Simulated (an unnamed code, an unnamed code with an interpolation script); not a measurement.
# G0W0 band structure of CdBr2 (P6_3mc)

G0W0 gives levels on a mesh alone; what do the bands of CdBr2 (P6_3mc) look like between the points?

Method: LDA, Wannier functions and G0W0, plane waves, PAW, in the unnamed code.

The database entry behind the starting cell has ideal inner coordinates that were not refined, so it need not match the best structure at ambient conditions.

### 1. The starting structure

The structure is hexagonal, space group P6_3mc (No. 186). Conventional cell: a = 3.985 Å, b = 3.985 Å, c = 12.561 Å, α = 90.00°, β = 90.00°, γ = 120.00°. Cd has 6 Br at 2.79 Å nearest. Br has 3 Cd at 2.79 Å nearest. Nearest to Br lie 3 Cd at 2.79 Å. Farther neighbours and most contacts between anions are not listed.

The cell and positions come from the Crystallography Open Database and are kept as given unless a step says otherwise.

### 2. LDA bands

The cheap functional maps the bands first; the places of the edges decide which points the dearer methods must see.

This step: DFT, LDA, plane waves, PAW; PAW set soft_1.

Input file input.yaml:

```yaml
crystal:
  lattice:
    - [3.985, 0.0, 0.0]
    - [-1.9925, 3.4511112341, 0.0]
    - [0.0, 0.0, 12.561]
  atoms:
    - { symbol: Cd, position: [0.3333333333, 0.6666666667, 0.375] }
    - { symbol: Cd, position: [0.6666666667, 0.3333333333, 0.875] }
    - { symbol: Br, position: [0.3333333333, 0.6666666667, 0.0] }
    - { symbol: Br, position: [0.6666666667, 0.3333333333, 0.5] }
    - { symbol: Br, position: [0.0, 0.0, 0.25] }
    - { symbol: Br, position: [0.0, 0.0, 0.75] }
kpoints:
  mp_grid: { grid: [6, 6, 2] }
  band_path:
    path:
      - [[0.0, 0.0, 0.0], [0.5, 0.0, 0.0], [0.33333333, 0.33333333, 0.0], [0.0, 0.0, 0.0], [0.0, 0.0, 0.5], [0.5, 0.0, 0.5], [0.33333333, 0.33333333, 0.5], [0.0, 0.0, 0.5]]
      - [[0.5, 0.0, 0.5], [0.5, 0.0, 0.0]]
      - [[0.33333333, 0.33333333, 0.5], [0.33333333, 0.33333333, 0.0]]
    npoints: 10
hamiltonian:
  xc: lda
  pseudopotentials: { kind: paw, paw: { folder: soft_1 }, xc_functional: pbe }
scf:
  occupations: { method: fermi_dirac, width: 0.02 }
  n_extra_bands: 91
output:
  eigenvalues: true
  forces: true
  stress: true
  fatbands: true
  write_density: true
  write_potential: true
  elf: true
  volumetric_format: npy
```

Launch:

```console
dft run input.yaml --threads 2 --pin off --max-ram 92160MiB --backend cuda --events-out ev --progress --plain --runs-dir out --devices 1 --max-vram 13GiB
```

Numbers of over 12 decimals in the logs are rounded to 6 here.

Log:

```text
scf.n_extra_bands = 91 over 34 filled bands (N_el = 68.0): the run solves 125 bands
GPUs: using 1 of 1 available (devices: 1).
Engine: dft, x86_64-unknown-linux-gnu
Pseudopotentials: kind: paw
Pseudopotential: Cd, paw, valence charge 20, recommended cutoff 420 eV (normal), soft_1/Cd.paw
Pseudopotential: Br, paw, valence charge 7, recommended cutoff 420 eV (normal), soft_1/Br.paw
Functional definition: SPW92
  exchange = slater_x
  correlation = pw_c
device memory: the entry about to start is reckoned to put 4.2 GiB on a device that reports 53.4 GiB free (of which the cap on the GPU budget leaves the run 13.0 GiB)
GPU FFT provider: cuFFT
GPU libraries: cuBLAS 13.8.2, cuFFT 12.4.0, cuSOLVER 12.3.4
Crystal: 6 atoms, lattice volume = 172.747 Å³
Basis set: ecut = 420 eV, 3401 PW (Γ)
Bands: 125, of which v1, the nominal top of the filled ones, is band 34 counted from 1 (33 counted from 0)
Symmetry: 12 space group operations
Space group: P63mc (ITA 186), of the structure as read, at distance tolerance 5.6e-5 Å
k-points: 14 of 72
Non-local potential: Cd, projectors of the file, l = 0: 3, l = 1: 2, l = 2: 2, l = 3: 1
Non-local potential: Br, projectors of the file, l = 0: 2, l = 1: 2, l = 2: 2
PAW form: soft (Blöchl's): semilocal exchange-correlation on the pseudo side does not see the compensation charge
PAW frozen core: Cd, regenerated for the run's functional, and the local potential with it (the file was generated under x = pbe(κ = 0.804, μ = 0.219515), c = pbe(β = 0.066725))
PAW frozen core: Br, regenerated for the run's functional, and the local potential with it (the file was generated under x = pbe(κ = 0.804, μ = 0.219515), c = pbe(β = 0.066725))
PAW one-centre angular grid: Cd, 590 points (default); XC on 64 Gauss nodes
PAW one-centre angular grid: Br, 110 points (default); XC on 64 Gauss nodes
Initial density: superposition of atomic densities (chi_scale 0.1, normalization cell, long waves kept (reshape's long-wave potential 0.18 eV rms))
Initial wavefunctions: pseudopotential atomic-orbital guess
GPU buffer pool allocated for 65610 grid points (all kernels)
GPU transforms: local potential and band sums: pruned to the plane-wave sphere, on 25×27×90
Functional: x = slater, c = lda
SCF iter   1: F=—  HF=-27019.245953 eV  |F-HF|=—  |Δ(HF+E_count)|=         —  Δρ=5.35e-2  dr2=9.61e0  ethr=3.10e-3  ⟨swp⟩=5.0  Hψ=7205  notcnv=0  defer=763
preconditioner: auto → Resta (q_TF=auto, 2.336 Å⁻¹)  ε∞=1.5  [insulator: Δε(μ)=1.970 eV  Ē_g=28.342 eV  σ=0.020 eV  W_gap=1.00  n_scr=38 (ndim 8)  ℏωp=20.4 eV  f_vac=0.063  D(μ)=0.00/eV (n_scr^D=0)  ε∞_Penn≈1.5]
SCF iter   2: F=—  HF=-27016.398768 eV  |F-HF|=—  |Δ(HF+E_count)|=    2.85e0  Δρ=1.68e-2  dr2=5.27e-1  ethr=3.10e-3  ⟨swp⟩=2.0  Hψ=2388  notcnv=0  defer=1210
SCF iter   3: F=—  HF=-27016.231157 eV  |F-HF|=—  |Δ(HF+E_count)|=   1.68e-1  Δρ=6.53e-3  dr2=2.76e-2  ethr=7.76e-4  ⟨swp⟩=1.6  Hψ=1630  notcnv=0  defer=1210
SCF iter   4: F=—  HF=-27016.226482 eV  |F-HF|=—  |Δ(HF+E_count)|=   4.68e-3  Δρ=5.09e-4  dr2=2.93e-4  ethr=4.05e-5  ⟨swp⟩=2.0  Hψ=1578  notcnv=0  defer=1210
SCF iter   5: F=—  HF=-27016.226932 eV  |F-HF|=—  |Δ(HF+E_count)|=   4.50e-4  Δρ=1.35e-4  dr2=3.76e-5  ethr=4.32e-7  ⟨swp⟩=2.0  Hψ=904  notcnv=0  defer=1210
SCF iter   6: F=—  HF=-27016.227133 eV  |F-HF|=—  |Δ(HF+E_count)|=   2.01e-4  Δρ=2.03e-5  dr2=7.02e-7  ethr=5.54e-8  ⟨swp⟩=2.3  Hψ=829  notcnv=0  defer=1210
SCF iter   7: F=—  HF=-27016.227133 eV  |F-HF|=—  |Δ(HF+E_count)|=   3.92e-9  Δρ=1.21e-5  dr2=2.43e-7  ethr=1.47e-10  ⟨swp⟩=19.0  Hψ=17423  notcnv=0
SCF iter   8: F=-27016.227133 eV  HF=-27016.227133 eV  |F-HF|=2.74e-9  |Δ(HF+E_count)|=   8.32e-8  Δρ=1.91e-6  dr2=5.74e-9  ethr=1.47e-10  ⟨swp⟩=8.9  Hψ=6033  notcnv=0
SCF 1 converged in 8 iterations: F = -27016.227133 eV  dr2 = 5.74e-9
[...]
device memory: the entry about to start is reckoned to put 3.6 GiB on a device that reports 53.4 GiB free (of which the cap on the GPU budget leaves the run 13.0 GiB)
NSCF: frozen V_eff on 93 k-points
SCF converged after 8 iterations
Free energy (F): -27016.227133 eV
Harris-Foulkes:  -27016.227133 eV  (|F-HF|=2.74e-9)
Internal energy: -27016.227133 eV  (E = F + TS)
E sigma→0 (E₀):  -27016.227133 eV
Fermi energy:    5.251548 eV
--- Per-component energies (eV) ---
  E_band       = -1150.878180
  E_kinetic    = 1407.539475
  E_local      = -10314.255729  (includes V_loc(G=0)·N_el)
  E_nonlocal   = 470.841149
  E_hartree    = 4629.419621
  E_xc         = -1088.330871
  E_vxc        = -827.826540  (∫ρ·V_xc dr)
  E_paw        = -16835.157960  (= ΣΔE_a)
  E_vpaw       = -1146.015332  (= ΣTr[D̂ρ^β])
  E_aug_tail   = 0.000600  (compensation charges beyond the density's cutoff)
  E_ewald      = -5288.642602
  E_core_change = 2.359184  (= ΣΔE_core)
  E_smearing   = -0.000000  (= −TS)
  E_closure    = -0.000000  (closes the sum)
  Σ components = -27016.227133   (vs F -27016.227133, Δ=0.00e0)
--- Forces (eV/Å), atoms counted from 1 ---
  atom   1  Cd    -0.00000000     0.00000000     0.00055264
  atom   2  Cd     0.00000000    -0.00000000     0.00055264
  atom   3  Br     0.00000000    -0.00000000    -0.31231307
  atom   4  Br    -0.00000000     0.00000000    -0.31231307
  atom   5  Br     0.00000000    -0.00000000     0.31175847
  atom   6  Br     0.00000000     0.00000000     0.31175847
  max |Σ_I F_I| component: 3.91e-6 eV/Å
--- Stress (GPa, compression-positive) ---
       -2.516521      -0.000000       0.000000
       -0.000000      -2.516521       0.000000
       -0.000000       0.000000      -2.390585
  P = ⅓ Tr σ = -2.4745 GPa (-24.745 kbar)
--- Band table (eV; the first three rows and the last of 14) ---
  k-point 0: bands = [... 30 lower, 3.8276, 3.8276, 3.9651, 3.9651, 6.4938, 7.8444, 9.0300, 9.0867, ... 87 higher]
  k-point 1: bands = [... 30 lower, 3.9064, 3.9064, 3.9064, 3.9064, 7.1810, 7.1810, 9.0956, 9.0956, ... 87 higher]
  k-point 2: bands = [... 30 lower, 3.3228, 3.7674, 3.9039, 3.9612, 7.4658, 8.0417, 9.8439, 9.9889, ... 87 higher]
  k-point 13: bands = [... 30 lower, 3.4750, 3.4750, 3.4814, 3.4814, 8.1256, 8.1256, 11.1209, 11.1209, ... 87 higher]
```

Wall time 11 s (1 × NVIDIA H100 80GB HBM3 (shared by 6 runs) with 2 threads of AMD EPYC 7R13 (Zen 3), shared host); peak memory 1.1 GiB.

In the SCF lines HF is the Harris–Foulkes energy and dr2 the Hartree energy of the density residual, in eV; the loop may stop once dr2 is under the threshold and the program's other checks hold. Hψ counts applications of the Hamiltonian.

Numbers from this step:

```yaml
pressure: -2.475 GPa
filled_bands: 34
gap: 2.528 eV
valence_top_at: k = (0.100, 0.000, 0.000)
conduction_bottom_at: Γ
least_direct_gap: 2.529 eV
```

The gap is indirect, with the least direct gap 0.001 eV higher.

Valence density in the ac plane at fractional y = 0.333, with atoms of Cd and Br within 0.2 Å of it. It is the smooth field of the valence electrons, not physical close to the nuclei.

Values in e/Å³, 24 rows by 14 columns, each cell a mean:
```
 0  0  0  0  0  0  0  0  0  0  0  0  0  0
 0  0  0  0  0  0  0  1  3  4  4  2  1  0
 0  0  0  0  0  0  1  5 13 20 16  8  2  0
 0  0  0  0  0  0  1  4  9 14 11  5  1  0
 0  0  0  0  0  0  0  1  1  2  1  1  0  0
 0  0  0  0  0  0  0  0  0  0  0  0  0  0
 0  0  0  0  0  0  0  0  0  0  0  0  0  0
 0  0  0  0  0  0  0  0  0  0  0  0  0  0
 0  0  0  0  0  0  0  0  0  0  0  0  0  0
 0  0  0  0  0  0  0  0  0  0  0  0  0  0
 0  0  0  0  0  0  0  1  1  1  1  1  0  0
 0  0  0  0  0  0  1  1  1  0  1  1  1  0
 0  0  0  0  0  0  1  1  1  1  1  1  1  0
 0  0  0  0  0  0  0  1  1  1  1  1  0  0
 0  0  0  0  0  0  0  0  0  0  0  0  0  0
 0  0  0  0  0  0  0  0  0  0  0  0  0  0
 0  0  0  0  0  0  0  0  0  0  0  0  0  0
 0  0  0  0  0  0  0  0  0  0  0  0  0  0
 0  0  0  0  0  0  0  0  0  0  0  0  0  0
 0  0  0  0  0  0  0  0  0  0  0  0  0  0
 0  0  0  0  0  0  0  0  0  0  0  0  0  0
 0  0  0  0  0  0  0  0  0  0  0  0  0  0
 0  0  0  0  0  0  0  0  0  0  0  0  0  0
 0  0  0  0  0  0  0  0  0  0  0  0  0  0
```
Columns run along a (4.0 Å), rows up along c (12.6 Å). Atoms in or near the plane, at fractional coordinates: Cd at (0.67, 0.87), Br at (0.67, 0.50).

ELF in the ac plane at fractional y = 0.333, with atoms of Cd and Br within 0.2 Å of it. It is the smooth field of the valence electrons, not physical close to the nuclei.

Ten even steps from '_' (0.00) to '@' (0.88), each cell a mean:
```
**##%%##**==::............--
::======--....::--====--::..
............::==##@@%%++--::
....::......::==**####==--..
==++****==::..::::----::..::
##%%%%%%##++::..........::==
##%%%%%%##++::__________::==
==******++::..____________::
__......______..::::::..____
..________::++##%%%%%%##++--
==..____--##@@@@@@@@@@@@@@%%
**::__..==%%@@%%==..::##@@@@
==..__..--##@@@@**--==%%@@%%
::........--**%%@@@@@@%%##==
..............--==++++==::..
............______________..
--========::..__________..::
**##%%%%##++--__________::==
##%%%%%%##++--__________::==
==++++++==--..__________..::
____________________________
....::::....________________
++**####**==::__________..--
##%%%%%%##++--..________::==
```
Columns run along a (4.0 Å), rows up along c (12.6 Å). Atoms in or near the plane, at fractional coordinates: Cd at (0.67, 0.87), Br at (0.67, 0.50).

### 3. Wannier functions (Br:4p Cd:5s) on 12×12×4

Localised functions give a small Hamiltonian that interpolates between mesh points at no cost.

This step: maximally localised Wannier functions, LDA, plane waves, PAW; PAW set soft_1.

input.yaml, the sections that differ from step 2:

```yaml
kpoints:
  mp_grid: { grid: [6, 6, 2] }
scf:
  occupations: { method: fixed }
  n_extra_bands: 91
output:
  wannier:
    kmesh: [12, 12, 4]
    projections: [{ species: Br, l: p, shell: 4 }, { species: Cd, l: s, shell: 5 }]
    minimise: true
    write_hr: true
    seedname: w
    conv_tol: 1.0e-06
    max_iter: 20000
    stability_check: false
    disentanglement:
      window: [0.1, 10.09]
      frozen_window: [0.1, 7.09]
      conv_tol: 1.0e-08
# crystal, hamiltonian: as in step 2
```

Log:

```text
[...]
GPUs: using 1 of 1 available (devices: 1).
[...]
GPU FFT provider: cuFFT
GPU libraries: cuBLAS 13.8.2, cuFFT 12.4.0, cuSOLVER 12.3.4
Crystal: 6 atoms, lattice volume = 172.747 Å³
Basis set: ecut = 420 eV, 3401 PW (Γ)
Bands: 125, of which v1, the nominal top of the filled ones, is band 34 counted from 1 (33 counted from 0)
Symmetry: 12 space group operations
[...]
k-points: 14 of 72
[...]
GPU buffer pool allocated for 65610 grid points (all kernels)
[...]
SCF iter   1: F=—  HF=-27019.245978 eV  |F-HF|=—  |Δ(HF+E_count)|=         —  Δρ=5.35e-2  dr2=9.60e0  ethr=3.10e-3  ⟨swp⟩=4.0  Hψ=5653  notcnv=0  defer=1212
[...]
SCF iter   8: F=-27016.227133 eV  HF=-27016.227133 eV  |F-HF|=6.33e-10  |Δ(HF+E_count)|=   2.15e-8  Δρ=2.05e-6  dr2=7.53e-9  ethr=1.47e-10  ⟨swp⟩=2.0  Hψ=2282  notcnv=0
SCF 1 converged in 8 iterations: F = -27016.227133 eV  dr2 = 7.53e-9
[...]
NSCF: frozen V_eff on 14 k-points
the band table was solved once the SCF had ended and its energy, with any forces and stress, was formed, with the checks that follow a solve (6657 applications of the Hamiltonian). They found nothing against the state; the energy, forces and stress were not computed again (output.eigenvalues in the input reference)
[...]
the Wannier pass solved 60 of the 576 points of its mesh, and has the states at the others by symmetry: states obtained by the crystal's operations at points that were solved too leave a residual of 5.50e-13 eV (read by the count's bands and the next), within 4.76e-6 eV
SCF converged after 8 iterations
Free energy (F): -27016.227133 eV
[...]
Internal energy: -27016.227133 eV  (E = F + TS)
E sigma→0 (E₀):  -27016.227133 eV
Fermi energy:    3.965112 eV
[...]
--- Band table (eV; the first three rows and the last of 14) ---
  k-point 0: bands = [... 30 lower, 3.8276, 3.8276, 3.9651, 3.9651, 6.4938, 7.8444, 9.0300, 9.0867, ... 87 higher]
  k-point 1: bands = [... 30 lower, 3.9064, 3.9064, 3.9064, 3.9064, 7.1810, 7.1810, 9.0956, 9.0956, ... 87 higher]
  k-point 2: bands = [... 30 lower, 3.3228, 3.7674, 3.9039, 3.9612, 7.4658, 8.0417, 9.8439, 9.9889, ... 87 higher]
  k-point 13: bands = [... 30 lower, 3.4750, 3.4750, 3.4814, 3.4814, 8.1256, 8.1256, 11.1209, 11.1209, ... 87 higher]
Wannier search: line search 1 of at most 20000: gauge-dependent spread (as the search counts it) 0.6137255 Å², largest recent change 9.0e-2 Å² against conv_tol 1.0e-6 Å², 0 stops escaped
```

Run time: 22 s. Hardware: 1 × NVIDIA H100 80GB HBM3 (shared by 6 runs) with 2 threads; peak memory 2.1 GiB; 25 s of CPU time.

This step gave:

| Quantity | Value |
| --- | --- |
| gauge-invariant spread | 31.72 Å² |
| diagonal spread | 0.02910 Å² |
| off-diagonal spread | 0.4111 Å² |
| total spread | 32.16 Å² |
| least projectability | 0.5403 |
| localisation steps | 48 |
| disentanglement steps | 50 |
| r.m.s. interpolation error | 1.71e-4 eV |
| r.m.s. error near the gap | 2.08e-4 eV |

Near the gap the model misses directly solved bands by 0.2 meV r.m.s. and by 5 meV at most in the window tested. This tests the starting bands, not the corrections carried with them.

Wannier functions, by row:

```
function  x (Å)   y (Å)   z (Å)  spread (Å²)  nearest atom  distance (Å)
       1      0   2.301  -0.063        2.074           Br3         0.063
       2      0    2.26  -0.113        2.112           Br3          0.12
       3      0   2.341  -0.113        2.112           Br3          0.12
       4  1.993    1.15   6.218        2.074           Br4         0.063
       5  1.993   1.191   6.168        2.112           Br4          0.12
       6  1.993    1.11   6.168        2.112           Br4          0.12
       7      0       0   3.204        2.066           Br5         0.063
       8      0  -0.038   3.252        2.117           Br5         0.118
       9      0   0.038   3.252        2.117           Br5         0.118
      10      0       0   9.484        2.066           Br6         0.063
      11      0   0.038   9.533        2.117           Br6         0.118
      12      0  -0.038   9.533        2.117           Br6         0.118
      13      0   2.301   4.701        3.484           Cd1          0.01
      14  1.993    1.15   10.98        3.484           Cd2          0.01
```

Frozen up to 3.13 eV; above it the model need not follow the bands. The electronic bands at the labelled points (eV, zero at the valence-band top):

```
    point  band 31  band 32  band 33  band 34  band 35  band 36
        Γ    -0.14    -0.14     0.00     0.00     2.53     3.88
  halfway    -0.89    -0.26    -0.06    -0.02     3.86     4.11
        M    -0.51    -0.36    -0.14    -0.06     3.34     3.72
  halfway    -0.61    -0.59    -0.25    -0.23     3.82     4.02
        K    -0.92    -0.54    -0.54    -0.14     4.21     4.21
  halfway    -0.56    -0.52    -0.37    -0.06     4.05     4.21
        Γ    -0.14    -0.14     0.00     0.00     2.53     3.88
  halfway    -0.11    -0.11    -0.02    -0.02     2.74     3.69
        A    -0.06    -0.06    -0.06    -0.06     3.23     3.23
  halfway    -0.35    -0.35    -0.13    -0.13     3.97     3.97
        L    -0.40    -0.40    -0.20    -0.20     3.57     3.57
  halfway    -0.64    -0.64    -0.26    -0.26     3.94     3.94
        H    -0.49    -0.49    -0.48    -0.48     4.16     4.16
  halfway    -0.67    -0.67    -0.12    -0.12     4.13     4.13
        A    -0.06    -0.06    -0.06    -0.06     3.23     3.23
jump to L    -0.40    -0.40    -0.20    -0.20     3.57     3.57
  halfway    -0.50    -0.31    -0.23    -0.10     3.42     3.69
        M    -0.51    -0.36    -0.14    -0.06     3.34     3.72
jump to H    -0.49    -0.49    -0.48    -0.48     4.16     4.16
  halfway    -0.78    -0.51    -0.51    -0.24     4.18     4.18
        K    -0.92    -0.54    -0.54    -0.14     4.21     4.21
```

The same for Kohn-Sham, solved directly:

```
point  band 31  band 32  band 33  band 34  band 35  band 36
    Γ    -0.14    -0.14     0.00     0.00     2.53     3.88
    M    -0.51    -0.36    -0.14    -0.06     3.34     3.68
    K    -0.92    -0.54    -0.54    -0.14     4.21     4.21
    Γ    -0.14    -0.14     0.00     0.00     2.53     3.88
    A    -0.06    -0.06    -0.06    -0.06     3.22     3.22
    L    -0.40    -0.40    -0.20    -0.20     3.57     3.57
    H    -0.49    -0.49    -0.48    -0.48     4.16     4.16
    A    -0.06    -0.06    -0.06    -0.06     3.22     3.22
    L    -0.40    -0.40    -0.20    -0.20     3.57     3.57
    M    -0.51    -0.36    -0.14    -0.06     3.34     3.68
    H    -0.49    -0.49    -0.48    -0.48     4.16     4.16
    K    -0.92    -0.54    -0.54    -0.14     4.21     4.21
```

[end of part 1 of 2]

[Paths, hosts, dates, memory and timing lines, banners, echoed tables and standing remarks are left out of the program output.]

[Logs are printed without paths, hosts, clocks, repeated set-up lines and the standing remarks that a program may print on its own settings, such as how far it seeks lower states.]

[Runs of the session that timed out or met a known fault of the program may be left out.]

[Hosts, paths, dates, database ids (printed as entryN), source tags and the programs' standing remarks are cut or masked in the printed files.]
